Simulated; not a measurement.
## 1T-TiSe2 monolayer in a perpendicular field

The cell holds 3 atoms: 2 Se and 1 Ti. Its edges and angles: a = 3.481 Å, b = 3.481 Å, c = 21.133 Å, α = 90.0°, β = 90.0°, γ = 120.0°. Vacuum lies along c.

```
method                                     : plane-wave DFT, PBE-D3(BJ), built-in PAW (and 2 further levels or steps)
program                                    : unnamed code
settings of one run                        : cutoff 420 eV, 18×18×1 k-mesh, smearing width 0.02585 eV, 1 layers, stack 1T-TiSe2 monolayer
cost                                       : 10 runs, 2.5 min in all on 4 threads of Arm Neoverse V2, shared host (the runs of this entry)
notes                                      : The program’s warnings: xc potential rough in thin density. The main runs have no spin polarisation; a magnetic state could lie lower and would change these results. The field series itself is without spin-orbit coupling.
gap without field                          : none
work function, upper face                  : 5.26 eV
equivalent conductor thickness, atoms held : 5.36 Å
```

The induced dipole equals that of a perfect conductor 5.36 Å thick, while the outer atoms lie 3.13 Å apart. There is no gap over 0.03 eV, with or without the field.

[Logs are printed without paths, hosts, clocks, repeated set-up lines and the standing remarks that a program may print on its own settings, such as how far it seeks lower states.]

[Hosts, paths, dates, database ids (printed as entryN), source tags and the programs' standing remarks are cut or masked in the printed files.]

[Maps of the electrostatic potential energy from the program leave out the sawtooth potential of an applied field or a dipole correction, so their vacuum need not be flat; planar profiles and work functions include it.]
